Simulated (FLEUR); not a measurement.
# Pd (Palladium): cost and accuracy of the smearing, part 2 of 3

Wanted: the cheapest choice of the smearing that holds the magnetic results of Pd (Palladium).

FLEUR MaX-R8.1; PBE; all-electron FLAPW, Dirac cores, scalar-relativistic bands.

So far. Step 3 (Rung 1 (width 0.5 eV), start antiferro q=(0,1/2,1/2) +-): This start lies +0.0 meV a seeded atom from the first; its moments have collapsed. Step 4 (Rung 2 (width 0.25 eV), start ferro +): After 18 cycles the seed has died away: no moment is left.

## Step 5: Rung 2 (width 0.25 eV), start antiferro q=(0,1/2,1/2) +-

The k list default-1 (kpts.xml, not shown) is a Γ-centred 12×6×12 mesh.

Input file inp.xml:

```
<?xml version="1.0" encoding="UTF-8" standalone="no"?>
<fleurInput fleurInputVersion="0.39">
   <comment>
      Pd
   </comment>
   <calculationSetup>
      <cutoffs Kmax="3.6" Gmax="10.8" GmaxXC="10.8" numbands="0"/>
      <scfLoop itmax="90" minDistance="0.00002" maxIterBroyd="15" imix="Anderson" alpha="0.05" precondParam="0.0" spinf="2.0" sdNocoIR="T"/>
      <coreElectrons ctail="T" frcor="F" kcrel="0" coretail_lmax="0"/>
      <xcFunctional name="pbe" relativisticCorrections="F"/>
      <magnetism jspins="2"/>
      <soc l_soc="F" theta="0.0" phi="0.0" spav="F"/>
      <expertModes spex="0" secvar="F"/>
      <geometryOptimization l_f="F" forcealpha="1.0" forcemix="BFGS" epsdisp="0.00001" epsforce="0.00001"/>
      <ldaU l_linMix="F" mixParam="0.05" spinf="1.0"/>
   </calculationSetup>
   <cell>
      <bzIntegration valenceElectrons="32.0" mode="hist" fermiSmearingEnergy="0.00918733">
         <kPointListSelection listName="default-1"/>
         <xi:include xmlns:xi="http://www.w3.org/2001/XInclude" href="kpts.xml"> </xi:include>
      </bzIntegration>
      <xi:include xmlns:xi="http://www.w3.org/2001/XInclude" href="sym.xml"> </xi:include>
      <bulkLattice scale="1.0">
         <bravaisMatrix>
            <row-1>    0.0000000000000000     3.6783519015338997     3.6783519015338997</row-1>
            <row-2>    7.3567038030677994     0.0000000000000000     7.3567038030677994</row-2>
            <row-3>    7.3567038030677994     3.6783519015338997     3.6783519015338997</row-3>
         </bravaisMatrix>
      </bulkLattice>
   </cell>
   <atomSpecies>
      <species name="Palladium .600" element="Pd" atomicNumber="46">
         <mtSphere radius="2.54" gridPoints="839" logIncrement="0.015"/>
         <atomicCutoffs lmax="10" lnonsphr="8"/>
         <electronConfig flipSpins="F">
            <coreConfig>(1s1/2) (2s1/2) (2p1/2) (2p3/2) (3s1/2) (3p1/2) (3p3/2) (4s1/2) (3d3/2) (3d5/2)</coreConfig>
            <valenceConfig>(4p1/2) (4p3/2) (5s1/2) (4d3/2) (4d5/2)</valenceConfig>
            <stateOccupation state="(5s1/2)" spinUp="0.5" spinDown="0.5"/>
            <stateOccupation state="(4d3/2)" spinUp="1.8" spinDown="1.8"/>
            <stateOccupation state="(4d5/2)" spinUp="3.0" spinDown="2.4"/>
         </electronConfig>
         <energyParameters s="5" p="5" d="4" f="4"/>
         <lo type="SCLO" l="1" n="4" eDeriv="0"/>
      </species>
      <species name="Palladium -.600" element="Pd" atomicNumber="46">
         <mtSphere radius="2.54" gridPoints="839" logIncrement="0.015"/>
         <atomicCutoffs lmax="10" lnonsphr="8"/>
         <electronConfig flipSpins="F">
            <coreConfig>(1s1/2) (2s1/2) (2p1/2) (2p3/2) (3s1/2) (3p1/2) (3p3/2) (4s1/2) (3d3/2) (3d5/2)</coreConfig>
            <valenceConfig>(4p1/2) (4p3/2) (5s1/2) (4d3/2) (4d5/2)</valenceConfig>
            <stateOccupation state="(5s1/2)" spinUp="0.5" spinDown="0.5"/>
            <stateOccupation state="(4d3/2)" spinUp="1.8" spinDown="1.8"/>
            <stateOccupation state="(4d5/2)" spinUp="2.4" spinDown="3.0"/>
         </electronConfig>
         <energyParameters s="5" p="5" d="4" f="4"/>
         <lo type="SCLO" l="1" n="4" eDeriv="0"/>
      </species>
   </atomSpecies>
   <atomGroups>
      <atomGroup species="Palladium .600">
         <relPos label="                   1">.0000000000 .0000000000 .0000000000</relPos>
         <force calculate="T" relaxXYZ="TTT"/>
      </atomGroup>
      <atomGroup species="Palladium -.600">
         <relPos label="                   2">.0000000000 1.000/2.000 .0000000000</relPos>
         <force calculate="T" relaxXYZ="TTT"/>
      </atomGroup>
   </atomGroups>
   <output dos="F" band="F" slice="F">
      <bandDOS minEnergy="-.5*Htr" maxEnergy="0.5*Htr" sigma="0.015" storeEVData="T"/>
      <plotting iplot="0" polar="F">
         <plot TwoD="T" vec1="  1.0  0.0  0.0" vec2="  0.0  1.0  0.0" vec3="  0.0  0.0  1.0" zero="  0.0  0.0  0.0" file="plot"/>
      </plotting>
      <moessbauerParams electricFieldGradient="F" isomerShift="F" coreHyperfine="F" valenceHyperfine="F"/>
   </output>
</fleurInput>
```

Input file crystal.txt:

```
Pd
&input film=F cartesian=F /
0.00000000000  1.94650000000  1.94650000000
3.89300000000  0.00000000000  3.89300000000
3.89300000000  1.94650000000  1.94650000000
1.8897261246
1.0 1.0 1.0

2
46 0.00000000000  0.00000000000  0.00000000000 : 0.600
46 0.00000000000  0.50000000000  0.00000000000 : -0.600

&kpt div1=12 div2=6 div3=12 gamma=T /
```

Run with:

```sh
$ OMP_NUM_THREADS=1 inpgen -f crystal.txt > inpgen.log  # inp.xml is then edited as shown
$ OMP_NUM_THREADS=1 mpirun -n 4 fleur_MPI > fleur.log
```

The log of the run:

```text
[banner, memory and clock lines left out]
Welcome to FLEUR        (www.flapw.de)
      MaX-Release 8.1          (www.max-centre.eu)

 ========== k-point set info ==========
 Selected k-point list: default-1
 k-point list type: mesh
 0 x 0 x 0
 Number of k points: 244

 [... set-up left out ...]
 Iteration:     1   Distance:      13.23832217 me/bohr^3
 Iteration:     2   Distance:      11.34887340 me/bohr^3
 Iteration:     3   Distance:       6.33770087 me/bohr^3
 Iteration:     4   Distance:       2.53489743 me/bohr^3
 Iteration:     5   Distance:       1.54090021 me/bohr^3
[...]
<sumOfEigenvalues value="    -6025.5124297634">
               <coreElectrons value="-6013.1153845302"/>
               <valenceElectrons value="-12.3970452332"/>
            </sumOfEigenvalues>
         [... left out ...]
            <freeEnergy value="-10094.1086100662"/>
            <extrapolationTo0K value="-10094.0990259876"/>
         </totalEnergy>
         <densityConvergence units="me/bohr^3">
            <chargeDensity spin="1" distance="0.0000059740"/>
            <chargeDensity spin="2" distance="0.0000052438"/>
            <overallChargeDensity distance="0.0000062995"/>
            <spinDensity distance="0.0000093107"/>
         </densityConvergence>
      </iteration>
```

The job ended after 37 s (4 MPI ranks of AMD EPYC 9R45, shared host; peak memory 0.36 GiB; 2.5 min of CPU time).

This step gave:

- free energy: -274674.6882 eV
- final state: non-magnetic

This start lies +0.0 meV a seeded atom from the first, a change of +0.0 meV since rung 1; its moments have collapsed.

## Step 6: Rung 3 (width 0.12 eV), start ferro +

The k list default-1 (kpts.xml, not shown) is a Γ-centred 12×12×12 mesh.

inp.xml: that of step 5 with these lines changed.

```diff
@@ -17,3 +17,3 @@
    <cell>
-      <bzIntegration valenceElectrons="32.0" mode="hist" fermiSmearingEnergy="0.00918733">
+      <bzIntegration valenceElectrons="16.0" mode="hist" fermiSmearingEnergy="0.00440992">
          <kPointListSelection listName="default-1"/>
@@ -25,4 +25,4 @@
             <row-1>    0.0000000000000000     3.6783519015338997     3.6783519015338997</row-1>
-            <row-2>    7.3567038030677994     0.0000000000000000     7.3567038030677994</row-2>
-            <row-3>    7.3567038030677994     3.6783519015338997     3.6783519015338997</row-3>
+            <row-2>    3.6783519015338997     0.0000000000000000     3.6783519015338997</row-2>
+            <row-3>    3.6783519015338997     3.6783519015338997     0.0000000000000000</row-3>
          </bravaisMatrix>
@@ -44,15 +44,2 @@
       </species>
-      <species name="Palladium -.600" element="Pd" atomicNumber="46">
-         <mtSphere radius="2.54" gridPoints="839" logIncrement="0.015"/>
-         <atomicCutoffs lmax="10" lnonsphr="8"/>
-         <electronConfig flipSpins="F">
-            <coreConfig>(1s1/2) (2s1/2) (2p1/2) (2p3/2) (3s1/2) (3p1/2) (3p3/2) (4s1/2) (3d3/2) (3d5/2)</coreConfig>
-            <valenceConfig>(4p1/2) (4p3/2) (5s1/2) (4d3/2) (4d5/2)</valenceConfig>
-            <stateOccupation state="(5s1/2)" spinUp="0.5" spinDown="0.5"/>
-            <stateOccupation state="(4d3/2)" spinUp="1.8" spinDown="1.8"/>
-            <stateOccupation state="(4d5/2)" spinUp="2.4" spinDown="3.0"/>
-         </electronConfig>
-         <energyParameters s="5" p="5" d="4" f="4"/>
-         <lo type="SCLO" l="1" n="4" eDeriv="0"/>
-      </species>
    </atomSpecies>
@@ -61,6 +48,2 @@
          <relPos label="                   1">.0000000000 .0000000000 .0000000000</relPos>
-         <force calculate="T" relaxXYZ="TTT"/>
-      </atomGroup>
-      <atomGroup species="Palladium -.600">
-         <relPos label="                   2">.0000000000 1.000/2.000 .0000000000</relPos>
          <force calculate="T" relaxXYZ="TTT"/>
```

Input file crystal.txt:

```
Pd
&input film=F cartesian=F /
0.00000000000  1.94650000000  1.94650000000
1.94650000000  0.00000000000  1.94650000000
1.94650000000  1.94650000000  0.00000000000
1.8897261246
1.0 1.0 1.0

1
46 0.00000000000  0.00000000000  0.00000000000 : 0.600

&kpt div1=12 div2=12 div3=12 gamma=T /
```

The log of the run:

```text
[banner, memory and clock lines left out]
Welcome to FLEUR        (www.flapw.de)
      MaX-Release 8.1          (www.max-centre.eu)

 ========== k-point set info ==========
 Selected k-point list: default-1
 k-point list type: mesh
 12 x 12 x 12
 Number of k points: 72

 [... set-up left out ...]
 Iteration:     1   Distance:      13.27910762 me/bohr^3
 Iteration:     2   Distance:      11.40526293 me/bohr^3
 Iteration:     3   Distance:       3.98690770 me/bohr^3
 Iteration:     4   Distance:       1.91523765 me/bohr^3
 Iteration:     5   Distance:       1.81184760 me/bohr^3
[...]
<sumOfEigenvalues value="    -3012.7682636468">
               <coreElectrons value="-3006.5660682499"/>
               <valenceElectrons value="-6.2021953968"/>
            </sumOfEigenvalues>
         [... left out ...]
            <freeEnergy value="-5047.0501000665"/>
            <extrapolationTo0K value="-5047.0485563378"/>
         </totalEnergy>
         <densityConvergence units="me/bohr^3">
            <chargeDensity spin="1" distance="0.0000025919"/>
            <chargeDensity spin="2" distance="0.0000018887"/>
            <overallChargeDensity distance="0.0000039552"/>
            <spinDensity distance="0.0000022196"/>
         </densityConvergence>
      </iteration>
```

It took 7.6 s on 4 MPI ranks; peak memory 0.2 GiB; 30 s of CPU time.

Read from the output:

- free energy: -137337.2297 eV
- program's band gap on this mesh (in a metal only a level spacing): 0.002874 eV
- final state: non-magnetic

After 22 cycles the seed has died away: no moment is left.

## Step 7: Rung 3 (width 0.12 eV), start antiferro q=(0,1/2,1/2) +-

The k list default-1 (kpts.xml, not shown) is a Γ-centred 12×6×12 mesh.

inp.xml: that of step 6 with these lines changed.

```diff
@@ -17,3 +17,3 @@
    <cell>
-      <bzIntegration valenceElectrons="16.0" mode="hist" fermiSmearingEnergy="0.00440992">
+      <bzIntegration valenceElectrons="32.0" mode="hist" fermiSmearingEnergy="0.00440992">
          <kPointListSelection listName="default-1"/>
@@ -25,4 +25,4 @@
             <row-1>    0.0000000000000000     3.6783519015338997     3.6783519015338997</row-1>
-            <row-2>    3.6783519015338997     0.0000000000000000     3.6783519015338997</row-2>
-            <row-3>    3.6783519015338997     3.6783519015338997     0.0000000000000000</row-3>
+            <row-2>    7.3567038030677994     0.0000000000000000     7.3567038030677994</row-2>
+            <row-3>    7.3567038030677994     3.6783519015338997     3.6783519015338997</row-3>
          </bravaisMatrix>
@@ -44,2 +44,15 @@
       </species>
+      <species name="Palladium -.600" element="Pd" atomicNumber="46">
+         <mtSphere radius="2.54" gridPoints="839" logIncrement="0.015"/>
+         <atomicCutoffs lmax="10" lnonsphr="8"/>
+         <electronConfig flipSpins="F">
+            <coreConfig>(1s1/2) (2s1/2) (2p1/2) (2p3/2) (3s1/2) (3p1/2) (3p3/2) (4s1/2) (3d3/2) (3d5/2)</coreConfig>
+            <valenceConfig>(4p1/2) (4p3/2) (5s1/2) (4d3/2) (4d5/2)</valenceConfig>
+            <stateOccupation state="(5s1/2)" spinUp="0.5" spinDown="0.5"/>
+            <stateOccupation state="(4d3/2)" spinUp="1.8" spinDown="1.8"/>
+            <stateOccupation state="(4d5/2)" spinUp="2.4" spinDown="3.0"/>
+         </electronConfig>
+         <energyParameters s="5" p="5" d="4" f="4"/>
+         <lo type="SCLO" l="1" n="4" eDeriv="0"/>
+      </species>
    </atomSpecies>
@@ -48,2 +61,6 @@
          <relPos label="                   1">.0000000000 .0000000000 .0000000000</relPos>
+         <force calculate="T" relaxXYZ="TTT"/>
+      </atomGroup>
+      <atomGroup species="Palladium -.600">
+         <relPos label="                   2">.0000000000 1.000/2.000 .0000000000</relPos>
          <force calculate="T" relaxXYZ="TTT"/>
```

Input file crystal.txt:

```
Pd
&input film=F cartesian=F /
0.00000000000  1.94650000000  1.94650000000
3.89300000000  0.00000000000  3.89300000000
3.89300000000  1.94650000000  1.94650000000
1.8897261246
1.0 1.0 1.0

2
46 0.00000000000  0.00000000000  0.00000000000 : 0.600
46 0.00000000000  0.50000000000  0.00000000000 : -0.600

&kpt div1=12 div2=6 div3=12 gamma=T /
```

The log of the run:

```text
[banner, memory and clock lines left out]
Welcome to FLEUR        (www.flapw.de)
      MaX-Release 8.1          (www.max-centre.eu)

 ========== k-point set info ==========
 Selected k-point list: default-1
 k-point list type: mesh
 0 x 0 x 0
 Number of k points: 244

 [... set-up left out ...]
 Iteration:     1   Distance:      13.34672871 me/bohr^3
 Iteration:     2   Distance:      11.47863907 me/bohr^3
 Iteration:     3   Distance:       6.08120498 me/bohr^3
 Iteration:     4   Distance:       2.47826948 me/bohr^3
 Iteration:     5   Distance:       2.14007399 me/bohr^3
[...]
<sumOfEigenvalues value="    -6025.5365293298">
               <coreElectrons value="-6013.1321372369"/>
               <valenceElectrons value="-12.4043920930"/>
            </sumOfEigenvalues>
         [... left out ...]
            <freeEnergy value="-10094.1002000066"/>
            <extrapolationTo0K value="-10094.0971125491"/>
         </totalEnergy>
         <densityConvergence units="me/bohr^3">
            <chargeDensity spin="1" distance="0.0000091970"/>
            <chargeDensity spin="2" distance="0.0000162641"/>
            <overallChargeDensity distance="0.0000183243"/>
            <spinDensity distance="0.0000190377"/>
         </densityConvergence>
      </iteration>
```

Elapsed: 39 s, on 4 MPI ranks; peak memory 0.36 GiB; 2.6 min of CPU time.

This step gave:

```yaml
free_energy: -274674.4593 eV
program_s_band_gap_on_this_mesh_in_a_metal_only_a_level_spacing: 1.24e-8 eV
final_state: non-magnetic
```

This start lies +0.0 meV a seeded atom from the first, a change of +0.0 meV since rung 2; its moments have collapsed.

## Step 8: Rung 4 (width 0.05 eV), start ferro +

The k list default-1 (kpts.xml, not shown) is a Γ-centred 12×12×12 mesh.

inp.xml: that of step 7 with these lines changed.

```diff
@@ -17,3 +17,3 @@
    <cell>
-      <bzIntegration valenceElectrons="32.0" mode="hist" fermiSmearingEnergy="0.00440992">
+      <bzIntegration valenceElectrons="16.0" mode="hist" fermiSmearingEnergy="0.00183747">
          <kPointListSelection listName="default-1"/>
@@ -25,4 +25,4 @@
             <row-1>    0.0000000000000000     3.6783519015338997     3.6783519015338997</row-1>
-            <row-2>    7.3567038030677994     0.0000000000000000     7.3567038030677994</row-2>
-            <row-3>    7.3567038030677994     3.6783519015338997     3.6783519015338997</row-3>
+            <row-2>    3.6783519015338997     0.0000000000000000     3.6783519015338997</row-2>
+            <row-3>    3.6783519015338997     3.6783519015338997     0.0000000000000000</row-3>
          </bravaisMatrix>
@@ -44,15 +44,2 @@
       </species>
-      <species name="Palladium -.600" element="Pd" atomicNumber="46">
-         <mtSphere radius="2.54" gridPoints="839" logIncrement="0.015"/>
-         <atomicCutoffs lmax="10" lnonsphr="8"/>
-         <electronConfig flipSpins="F">
-            <coreConfig>(1s1/2) (2s1/2) (2p1/2) (2p3/2) (3s1/2) (3p1/2) (3p3/2) (4s1/2) (3d3/2) (3d5/2)</coreConfig>
-            <valenceConfig>(4p1/2) (4p3/2) (5s1/2) (4d3/2) (4d5/2)</valenceConfig>
-            <stateOccupation state="(5s1/2)" spinUp="0.5" spinDown="0.5"/>
-            <stateOccupation state="(4d3/2)" spinUp="1.8" spinDown="1.8"/>
-            <stateOccupation state="(4d5/2)" spinUp="2.4" spinDown="3.0"/>
-         </electronConfig>
-         <energyParameters s="5" p="5" d="4" f="4"/>
-         <lo type="SCLO" l="1" n="4" eDeriv="0"/>
-      </species>
    </atomSpecies>
@@ -61,6 +48,2 @@
          <relPos label="                   1">.0000000000 .0000000000 .0000000000</relPos>
-         <force calculate="T" relaxXYZ="TTT"/>
-      </atomGroup>
-      <atomGroup species="Palladium -.600">
-         <relPos label="                   2">.0000000000 1.000/2.000 .0000000000</relPos>
          <force calculate="T" relaxXYZ="TTT"/>
```

Input file crystal.txt:

```
Pd
&input film=F cartesian=F /
0.00000000000  1.94650000000  1.94650000000
1.94650000000  0.00000000000  1.94650000000
1.94650000000  1.94650000000  0.00000000000
1.8897261246
1.0 1.0 1.0

1
46 0.00000000000  0.00000000000  0.00000000000 : 0.600

&kpt div1=12 div2=12 div3=12 gamma=T /
```

The log of the run:

```text
[banner, memory and clock lines left out]
Welcome to FLEUR        (www.flapw.de)
      MaX-Release 8.1          (www.max-centre.eu)

 ========== k-point set info ==========
 Selected k-point list: default-1
 k-point list type: mesh
 12 x 12 x 12
 Number of k points: 72

 [... set-up left out ...]
 Iteration:     1   Distance:      13.30827880 me/bohr^3
 Iteration:     2   Distance:      11.45400768 me/bohr^3
 Iteration:     3   Distance:       4.07470959 me/bohr^3
 Iteration:     4   Distance:       1.56158930 me/bohr^3
 Iteration:     5   Distance:       0.99635271 me/bohr^3
[...]
<sumOfEigenvalues value="    -3012.7770023289">
               <coreElectrons value="-3006.5722941280"/>
               <valenceElectrons value="-6.2047082009"/>
            </sumOfEigenvalues>
         [... left out ...]
            <freeEnergy value="-5047.0486678156"/>
            <extrapolationTo0K value="-5047.0483388075"/>
         </totalEnergy>
         <densityConvergence units="me/bohr^3">
            <chargeDensity spin="1" distance="0.0000043949"/>
            <chargeDensity spin="2" distance="0.0000044053"/>
            <overallChargeDensity distance="0.0000008325"/>
            <spinDensity distance="0.0000087608"/>
         </densityConvergence>
      </iteration>
```

Run time: 8.8 s. Hardware: 4 MPI ranks; peak memory 0.22 GiB; 34 s of CPU time.

Read from the output:

```yaml
free_energy: -137337.1907 eV
program_s_band_gap_on_this_mesh_in_a_metal_only_a_level_spacing: 0.01929 eV
magnetization: 0.1649 μB
final_state: ferromagnetic
largest_moment: 0.1701 μB
```

The largest moment moves by +0.17 μB from rung 3, at 1.2 times its CPU time.

(Part 2 of 3 ends here.)

[Logs and program files are shortened in this print: banners, set-up blocks, solver, clock and traceback lines can be left out without a mark of their own.]

[Logs are printed without paths, hosts, clocks, repeated set-up lines and the standing remarks that a program may print on its own settings, such as how far it seeks lower states.]

[Hosts, paths, dates, database ids (printed as entryN), source tags and the programs' standing remarks are cut or masked in the printed files.]

[Where a cell is said to come from a database of computed structures, the database is the Materials Project.]
